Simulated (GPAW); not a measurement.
# Settings that the conductance of an In chain with a Cl atom on top of one atom needs, part 2 of 4

How do the numerical settings move the conductance of an In chain with a Cl atom on top of one atom?

GPAW 26.7.0; GPAW LCAO, PAW setups; Landauer transmission from Green's functions with principal layers (ASE), zero bias.

So far, conductance (G₀): step 2 (base settings) 1.60; step 3 (8 atoms, SCF mesh 1×1×4) 1.58; step 4 (varying the lead periods between scatterer and principal layer …) 1.62; step 5 (16 atoms, SCF mesh 1×1×2) 1.59.

**6. Varying the lead periods between scatterer and principal layer, 20 atoms: buffer = 6**

System of this step: In chain with a Cl atom on top of one atom. The cell holds 20 atoms: 19 In and 1 Cl. Its edges and angles: a = 9.000 Å, b = 9.000 Å, c = 56.050 Å, α = 90.0°, β = 90.0°, γ = 90.0°. Regions: left lead, 9 atoms (9 In); channel, 2 atoms (1 In and 1 Cl); right lead, 9 atoms (9 In). Vacuum lies along a and b. The structure is stacked along c, and the current runs across the ab planes.

File run.py:

```python
import json
import numpy as np
from ase import Atoms
from ase.transport.calculators import TransportCalculator
from gpaw import GPAW, FermiDirac
from gpaw.lcao.tools import get_lcao_hamiltonian
from scipy.linalg import eigh

# The junction with lead layers at both ends, along the third cell vector
device = Atoms(
    ['In', 'In', 'In', 'In', 'In', 'In', 'In', 'In', 'In', 'In', 'Cl', 'In', 'In', 'In', 'In', 'In', 'In', 'In', 'In', 'In'],
    positions=[
        [4.50000, 4.50000, 1.47500],
        [4.50000, 4.50000, 4.42500],
        [4.50000, 4.50000, 7.37500],
        [4.50000, 4.50000, 10.32500],
        [4.50000, 4.50000, 13.27500],
        [4.50000, 4.50000, 16.22500],
        [4.50000, 4.50000, 19.17500],
        [4.50000, 4.50000, 22.12500],
        [4.50000, 4.50000, 25.07500],
        [4.50000, 4.50000, 28.02500],
        [6.72080, 4.50000, 28.02500],
        [4.50000, 4.50000, 30.97500],
        [4.50000, 4.50000, 33.92500],
        [4.50000, 4.50000, 36.87500],
        [4.50000, 4.50000, 39.82500],
        [4.50000, 4.50000, 42.77500],
        [4.50000, 4.50000, 45.72500],
        [4.50000, 4.50000, 48.67500],
        [4.50000, 4.50000, 51.62500],
        [4.50000, 4.50000, 54.57500]],
    cell=[[9.0, 0.0, 0.0], [0.0, 9.0, 0.0], [0.0, 0.0, 56.05]],
    pbc=True)

# One principal layer of the lead: the first 3 atoms of the device
lead = Atoms(
    ['In', 'In', 'In'],
    positions=[
        [4.50000, 4.50000, 1.47500],
        [4.50000, 4.50000, 4.42500],
        [4.50000, 4.50000, 7.37500]],
    cell=[[9.0, 0.0, 0.0], [0.0, 9.0, 0.0], [0.0, 0.0, 8.85]],
    pbc=True)

settings = dict(mode='lcao', basis='szp(dzp)', xc='LDA', h=0.2,
                occupations=FermiDirac(0.1), maxiter=250,
                mixer=dict(beta=0.1, nmaxold=8, weight=100.0),
                convergence=dict(density=0.0001))
energies = np.arange(-3, 3 + 1e-9, 0.075)
eta = 0.0001
n1, n2 = 1, 1
# k and -k transmit alike, so half of the mesh across the current serves
mesh = [(i, j) for i in range(n1) for j in range(n2) if (i, j) <= (-i % n1, -j % n2)]
weights = np.array([1 if (i, j) == (-i % n1, -j % n2) else 2 for i, j in mesh]) / (n1 * n2)

# [... helper functions left out ...]
fermi_lead = ground_state(lead, (1, 1, 13), 'lead.txt')
fermi_device = ground_state(device, (1, 1, 2), 'device.txt')
# [... loop over the mesh left out, but for ...]
        # Shift the lead onto the potential of the device's first layer
        shift = ((H[:, 0, 0] - H0[:, 0, 0]) / S0[0, 0]).real.mean()
# [...]
kT = 8.617333e-5 * 300
bias = [0.1, 0.2, 0.5, 1.0, 1.5, 2.0]
# [... integrals and printing left out ...]
```

Command:

```sh
$ OMP_NUM_THREADS=1 OPENBLAS_NUM_THREADS=2 python run.py
```

The log of the run:

```text
basis functions: device 275, principal layer 42
Fermi level: lead -2.6432 eV, device -2.5996 eV; lead shifted by -0.0001 eV
largest coupling past the next layer 1.87e-06 eV, largest misfit of the first layer 0.005 eV
  E-E_F (eV)   T (one spin)  [channel counts left out]
    -3.000    5.3551e-01
    -2.925    4.6956e-01
    -2.850    4.2208e-01
[...]
2.925    2.0510e+00
     3.000    2.0443e+00
conductance at 300 K: 1.6111 G0 a cell; thermopower -3.868 uV/K
current from the zero-bias T(E) at 0.1 V: 12.421 uA
current from the zero-bias T(E) at 0.2 V: 24.47 uA
current from the zero-bias T(E) at 0.5 V: 56.731 uA
current from the zero-bias T(E) at 1.0 V: 106.67 uA
current from the zero-bias T(E) at 1.5 V: 157.93 uA
current from the zero-bias T(E) at 2.0 V: 210.77 uA
```

Wall time 63 s (2 threads of Arm Neoverse V2, shared host); peak memory 1.7 GiB.

One spin. Transmission, zone mean against energy, zero at the Fermi level:

| energy (eV) | transmission, zone mean |
| --- | --- |
| -3.0000 | 0.536 |
| -2.7750 | 0.388 |
| -2.4750 | 0.277 |
| -2.2500 | 0.0206 |
| -2.0250 | 2.0e-8 |
| -1.7250 | 2.2e-10 |
| -1.5000 | 4.0e-10 |
| -1.2750 | 1.9e-7 |
| -0.9750 | 0.943 |
| -0.7500 | 0.974 |
| -0.5250 | 0.984 |
| -0.2250 | 0.986 |
| 0.0000 | 1.64 |
| 0.2250 | 1.59 |
| 0.5250 | 1.62 |
| 0.7500 | 1.72 |
| 0.9750 | 1.81 |
| 1.2750 | 1.90 |
| 1.5000 | 1.95 |
| 1.7250 | 1.98 |
| 2.0250 | 2.02 |
| 2.2500 | 2.05 |
| 2.4750 | 2.06 |
| 2.7750 | 2.06 |
| 3.0000 | 2.04 |

The conductance, 1.61 G₀, lies 0.5 % above that of the base run. Couplings past the next layer reach 1.9e-6 eV, small enough to drop; the matrix elements of the cell's first layer differ from the bulk lead's by up to 0.0047 eV. That layer keeps its own values in the calculation, and only beyond it is the lead taken as perfect.

**7. Convergence in the lead periods between scatterer and principal layer**

The runs and the base run on one axis.

This step: convergence of the conductance (GPAW 26.7.0).

The conductance by lead periods between scatterer and principal layer:

| lead periods between scatterer and principal layer | conductance (G₀) |
| --- | --- |
| 0.00 | 1.58 |
| 1.00 | 1.62 |
| 2.00 | 1.60 |
| 4.00 | 1.59 |
| 6.00 | 1.61 |

**8. Varying the energy step: de = 0.2**

The thermal integrals interpolate T(E), so the step must resolve what lies within a few kT of the Fermi level.

This step: GPAW LCAO, PAW setups; Landauer transmission from Green's functions with principal layers (ASE), zero bias (GPAW 26.7.0).

System of this step: In chain with a Cl atom on top of one atom. The cell holds 12 atoms: 11 In and 1 Cl. Its edges and angles: a = 9.000 Å, b = 9.000 Å, c = 32.450 Å, α = 90.0°, β = 90.0°, γ = 90.0°. Regions: left lead, 5 atoms (5 In); channel, 2 atoms (1 In and 1 Cl); right lead, 5 atoms (5 In). Vacuum lies along a and b. The structure is stacked along c, and the current runs across the ab planes.

Changes to run.py since step 6:

```diff
@@ -10,3 +10,3 @@
 device = Atoms(
-    ['In', 'In', 'In', 'In', 'In', 'In', 'In', 'In', 'In', 'In', 'Cl', 'In', 'In', 'In', 'In', 'In', 'In', 'In', 'In', 'In'],
+    ['In', 'In', 'In', 'In', 'In', 'In', 'Cl', 'In', 'In', 'In', 'In', 'In'],
     positions=[
@@ -18,2 +18,3 @@
         [4.50000, 4.50000, 16.22500],
+        [6.72080, 4.50000, 16.22500],
         [4.50000, 4.50000, 19.17500],
@@ -22,13 +23,4 @@
         [4.50000, 4.50000, 28.02500],
-        [6.72080, 4.50000, 28.02500],
-        [4.50000, 4.50000, 30.97500],
-        [4.50000, 4.50000, 33.92500],
-        [4.50000, 4.50000, 36.87500],
-        [4.50000, 4.50000, 39.82500],
-        [4.50000, 4.50000, 42.77500],
-        [4.50000, 4.50000, 45.72500],
-        [4.50000, 4.50000, 48.67500],
-        [4.50000, 4.50000, 51.62500],
-        [4.50000, 4.50000, 54.57500]],
-    cell=[[9.0, 0.0, 0.0], [0.0, 9.0, 0.0], [0.0, 0.0, 56.05]],
+        [4.50000, 4.50000, 30.97500]],
+    cell=[[9.0, 0.0, 0.0], [0.0, 9.0, 0.0], [0.0, 0.0, 32.45]],
     pbc=True)
@@ -49,3 +41,3 @@
                 convergence=dict(density=0.0001))
-energies = np.arange(-3, 3 + 1e-9, 0.075)
+energies = np.arange(-3, 3 + 1e-9, 0.2)
 eta = 0.0001
@@ -58,3 +50,3 @@
 fermi_lead = ground_state(lead, (1, 1, 13), 'lead.txt')
-fermi_device = ground_state(device, (1, 1, 2), 'device.txt')
+fermi_device = ground_state(device, (1, 1, 3), 'device.txt')
 # [... loop over the mesh left out, but for ...]
```

The log of the run:

```text
basis functions: device 163, principal layer 42
Fermi level: lead -2.6432 eV, device -2.5656 eV; lead shifted by -0.0003 eV
largest coupling past the next layer 1.87e-06 eV, largest misfit of the first layer 0.030 eV
  E-E_F (eV)   T (one spin)  [channel counts left out]
    -3.000    5.3871e-01
    -2.800    3.9841e-01
    -2.600    3.2990e-01
    -2.400    2.3031e-01
    -2.200    6.5264e-08
    -2.000    6.7310e-07
    -1.800    4.4022e-09
    -1.600    2.2800e-09
    -1.400    9.1599e-09
    -1.200    6.3683e-01
    -1.000    9.3185e-01
    -0.800    9.7059e-01
    -0.600    9.8207e-01
    -0.400    9.8593e-01
    -0.200    9.8501e-01
     0.000    1.6294e+00
[...]
1.600    1.9636e+00
     1.800    1.9955e+00
     2.000    2.0205e+00
     2.200    2.0415e+00
     2.400    2.0555e+00
     2.600    2.0615e+00
     2.800    2.0587e+00
     3.000    2.0455e+00
conductance at 300 K: 1.5583 G0 a cell; thermopower -8.294 uV/K
current from the zero-bias T(E) at 0.1 V: 11.966 uA
current from the zero-bias T(E) at 0.2 V: 23.447 uA
current from the zero-bias T(E) at 0.5 V: 54.807 uA
current from the zero-bias T(E) at 1.0 V: 104.87 uA
current from the zero-bias T(E) at 1.5 V: 156.07 uA
current from the zero-bias T(E) at 2.0 V: 208.76 uA
```

Wall time 24 s (2 threads); peak memory 1.1 GiB.

Numbers from this step:

- conductance: 1.558 G₀
- largest misfit of the first principal layer: 0.02956 eV
- shift that aligns the lead: -3.31e-4 eV
- basis functions of the junction: 163
- transmission at the Fermi level (one spin): 1.629

One spin. Table of transmission, zone mean by energy, zero at the Fermi level:

| energy (eV) | transmission, zone mean |
| --- | --- |
| -3.00 | 0.539 |
| -2.80 | 0.398 |
| -2.60 | 0.330 |
| -2.40 | 0.230 |
| -2.20 | 6.5e-8 |
| -2.00 | 6.7e-7 |
| -1.80 | 4.4e-9 |
| -1.60 | 2.3e-9 |
| -1.40 | 9.2e-9 |
| -1.20 | 0.637 |
| -1.00 | 0.932 |
| -0.80 | 0.971 |
| -0.60 | 0.982 |
| -0.40 | 0.986 |
| -0.20 | 0.985 |
| 0.00 | 1.63 |
| 0.20 | 1.60 |
| 0.40 | 1.59 |
| 0.60 | 1.65 |
| 0.80 | 1.74 |
| 1.00 | 1.82 |
| 1.20 | 1.88 |
| 1.40 | 1.93 |
| 1.60 | 1.96 |
| 1.80 | 2.00 |
| 2.00 | 2.02 |
| 2.20 | 2.04 |
| 2.40 | 2.06 |
| 2.60 | 2.06 |
| 2.80 | 2.06 |
| 3.00 | 2.05 |

Not self-consistent under bias; the bias window is split evenly. The current through one cell, from the zero-bias transmission by bias:

| bias (V) | current through one cell, from the zero-bias transmission (μA) |
| --- | --- |
| 0.100 | 12.0 |
| 0.200 | 23.4 |
| 0.500 | 54.8 |
| 1.000 | 105 |
| 1.500 | 156 |
| 2.000 | 209 |

The conductance, 1.56 G₀, lies 2.7 % below that of the base run.

**9. Energy step: de = 0.1**

Changes to run.py since step 8:

```diff
@@ -41,3 +41,3 @@
                 convergence=dict(density=0.0001))
-energies = np.arange(-3, 3 + 1e-9, 0.2)
+energies = np.arange(-3, 3 + 1e-9, 0.1)
 eta = 0.0001
```

The log of the run:

```text
basis functions: device 163, principal layer 42
Fermi level: lead -2.6432 eV, device -2.5656 eV; lead shifted by -0.0003 eV
largest coupling past the next layer 1.87e-06 eV, largest misfit of the first layer 0.030 eV
  E-E_F (eV)   T (one spin)  [channel counts left out]
    -3.000    5.3871e-01
    -2.900    4.5314e-01
    -2.800    3.9841e-01
    -2.700    3.6143e-01
    -2.600    3.2990e-01
    -2.500    2.9155e-01
    -2.400    2.3031e-01
    -2.300    1.1668e-01
    -2.200    6.5264e-08
    -2.100    3.0758e-08
    -2.000    6.7310e-07
    -1.900    2.1080e-08
    -1.800    4.4022e-09
    -1.700    2.4293e-09
    -1.600    2.2800e-09
    -1.500    3.4003e-09
[...]
2.300    2.0494e+00
     2.400    2.0555e+00
     2.500    2.0595e+00
     2.600    2.0615e+00
     2.700    2.0613e+00
     2.800    2.0587e+00
     2.900    2.0535e+00
     3.000    2.0455e+00
conductance at 300 K: 1.5963 G0 a cell; thermopower -4.353 uV/K
current from the zero-bias T(E) at 0.1 V: 12.308 uA
current from the zero-bias T(E) at 0.2 V: 24.283 uA
current from the zero-bias T(E) at 0.5 V: 56.365 uA
current from the zero-bias T(E) at 1.0 V: 106.33 uA
current from the zero-bias T(E) at 1.5 V: 157.51 uA
current from the zero-bias T(E) at 2.0 V: 210.31 uA
```

It took 25 s on 2 threads; peak memory 1.1 GiB.

This step gave:

```
conductance : 1.596 G₀
```

One spin. Transmission, zone mean against energy, zero at the Fermi level:

| energy (eV) | transmission, zone mean |
| --- | --- |
| -3.00 | 0.539 |
| -2.80 | 0.398 |
| -2.60 | 0.330 |
| -2.40 | 0.230 |
| -2.20 | 6.5e-8 |
| -2.00 | 6.7e-7 |
| -1.80 | 4.4e-9 |
| -1.60 | 2.3e-9 |
| -1.30 | 9.6e-8 |
| -1.10 | 0.870 |
| -0.90 | 0.958 |
| -0.70 | 0.978 |
| -0.50 | 0.985 |
| -0.30 | 0.986 |
| -0.10 | 1.46 |
| 0.00 | 1.63 |
| 0.10 | 1.63 |
| 0.30 | 1.58 |
| 0.50 | 1.61 |
| 0.70 | 1.69 |
| 0.90 | 1.78 |
| 1.10 | 1.85 |
| 1.30 | 1.91 |
| 1.60 | 1.96 |
| 1.80 | 2.00 |
| 2.00 | 2.02 |
| 2.20 | 2.04 |
| 2.40 | 2.06 |
| 2.60 | 2.06 |
| 2.80 | 2.06 |
| 3.00 | 2.05 |

Not self-consistent under bias; the bias window is split evenly. Table of current through one cell, from the zero-bias transmission by bias:

| bias (V) | current through one cell, from the zero-bias transmission (μA) |
| --- | --- |
| 0.100 | 12.3 |
| 0.200 | 24.3 |
| 0.500 | 56.4 |
| 1.000 | 106 |
| 1.500 | 158 |
| 2.000 | 210 |

The conductance, 1.60 G₀, lies 0.4 % below that of the base run.

**10. Varying the energy step: de = 0.025**

Changes to run.py since step 9:

```diff
@@ -41,3 +41,3 @@
                 convergence=dict(density=0.0001))
-energies = np.arange(-3, 3 + 1e-9, 0.1)
+energies = np.arange(-3, 3 + 1e-9, 0.025)
 eta = 0.0001
```

The log of the run:

```text
basis functions: device 163, principal layer 42
Fermi level: lead -2.6432 eV, device -2.5656 eV; lead shifted by -0.0003 eV
largest coupling past the next layer 1.87e-06 eV, largest misfit of the first layer 0.030 eV
  E-E_F (eV)   T (one spin)  [channel counts left out]
    -3.000    5.3871e-01
    -2.975    5.1376e-01
    -2.950    4.9129e-01
[...]
2.975    2.0478e+00
     3.000    2.0455e+00
conductance at 300 K: 1.6104 G0 a cell; thermopower -3.595 uV/K
current from the zero-bias T(E) at 0.1 V: 12.42 uA
current from the zero-bias T(E) at 0.2 V: 24.477 uA
current from the zero-bias T(E) at 0.5 V: 56.389 uA
current from the zero-bias T(E) at 1.0 V: 106.35 uA
current from the zero-bias T(E) at 1.5 V: 157.53 uA
current from the zero-bias T(E) at 2.0 V: 210.36 uA
```

It took 29 s on 2 threads; peak memory 1.1 GiB.

One spin. Transmission, zone mean against energy, zero at the Fermi level:

energy (eV), transmission, zone mean and a bar:
```
   -3.000       0.54 ########
   -2.800       0.40 ######
   -2.600       0.33 #####
   -2.400       0.23 ###
   -2.200       0.00 
   -2.000       0.00 
   -1.800       0.00 
   -1.600       0.00 
   -1.400       0.00 
   -1.200       0.64 #########
   -1.000       0.93 ##############
   -0.800       0.97 ##############
   -0.600       0.98 ##############
   -0.400       0.99 ##############
   -0.200       0.99 ##############
    0.000       1.63 ########################
    0.200       1.60 #######################
    0.400       1.59 #######################
    0.600       1.65 ########################
    0.800       1.74 #########################
    1.000       1.82 ##########################
    1.200       1.88 ###########################
    1.400       1.93 ############################
    1.600       1.96 #############################
    1.800       2.00 #############################
    2.000       2.02 #############################
    2.200       2.04 ##############################
    2.400       2.06 ##############################
    2.600       2.06 ##############################
    2.800       2.06 ##############################
    3.000       2.05 ##############################
```

The conductance, 1.61 G₀, lies 0.5 % above that of the base run.

**11. Energy step: de = 0.0125**

Changes to run.py since step 10:

```diff
@@ -41,3 +41,3 @@
                 convergence=dict(density=0.0001))
-energies = np.arange(-3, 3 + 1e-9, 0.025)
+energies = np.arange(-3, 3 + 1e-9, 0.0125)
 eta = 0.0001
```

The log of the run:

```text
basis functions: device 163, principal layer 42
Fermi level: lead -2.6432 eV, device -2.5656 eV; lead shifted by -0.0003 eV
largest coupling past the next layer 1.87e-06 eV, largest misfit of the first layer 0.030 eV
  E-E_F (eV)   T (one spin)  [channel counts left out]
    -3.000    5.3871e-01
    -2.987    5.2592e-01
    -2.975    5.1376e-01
[...]
2.988    2.0467e+00
     3.000    2.0455e+00
conductance at 300 K: 1.6111 G0 a cell; thermopower -3.55 uV/K
current from the zero-bias T(E) at 0.1 V: 12.425 uA
current from the zero-bias T(E) at 0.2 V: 24.49 uA
current from the zero-bias T(E) at 0.5 V: 56.393 uA
current from the zero-bias T(E) at 1.0 V: 106.32 uA
current from the zero-bias T(E) at 1.5 V: 157.5 uA
current from the zero-bias T(E) at 2.0 V: 210.33 uA
```

It took 30 s on 2 threads; peak memory 1.1 GiB.

One spin. The transmission, zone mean by energy, zero at the Fermi level:

| energy (eV) | transmission, zone mean |
| --- | --- |
| -3.000 | 0.539 |
| -2.800 | 0.398 |
| -2.600 | 0.330 |
| -2.400 | 0.230 |
| -2.200 | 6.5e-8 |
| -2.000 | 6.7e-7 |
| -1.800 | 4.4e-9 |
| -1.600 | 2.3e-9 |
| -1.400 | 9.2e-9 |
| -1.200 | 0.637 |
| -1.000 | 0.932 |
| -0.800 | 0.971 |
| -0.600 | 0.982 |
| -0.400 | 0.986 |
| -0.200 | 0.985 |
| 0.000 | 1.63 |
| 0.200 | 1.60 |
| 0.400 | 1.59 |
| 0.600 | 1.65 |
| 0.800 | 1.74 |
| 1.000 | 1.82 |
| 1.200 | 1.88 |
| 1.400 | 1.93 |
| 1.600 | 1.96 |
| 1.800 | 2.00 |
| 2.000 | 2.02 |
| 2.200 | 2.04 |
| 2.400 | 2.06 |
| 2.600 | 2.06 |
| 2.800 | 2.06 |
| 3.000 | 2.05 |

The conductance, 1.61 G₀, lies 0.5 % above that of the base run.

**12. Convergence in the energy step**

The runs and the base run on one axis.

This step: convergence of the conductance (GPAW 26.7.0).

Table of conductance by energy step:

| energy step (eV) | conductance (G₀) |
| --- | --- |
| 0.0125 | 1.61 |
| 0.0250 | 1.61 |
| 0.0750 | 1.60 |
| 0.1000 | 1.60 |
| 0.2000 | 1.56 |

(Continued in part 3 of 4.)

[Logs are printed without paths, hosts, clocks, repeated set-up lines and the standing remarks that a program may print on its own settings, such as how far it seeks lower states.]

[Hosts, paths, dates, database ids (printed as entryN), source tags and the programs' standing remarks are cut or masked in the printed files.]
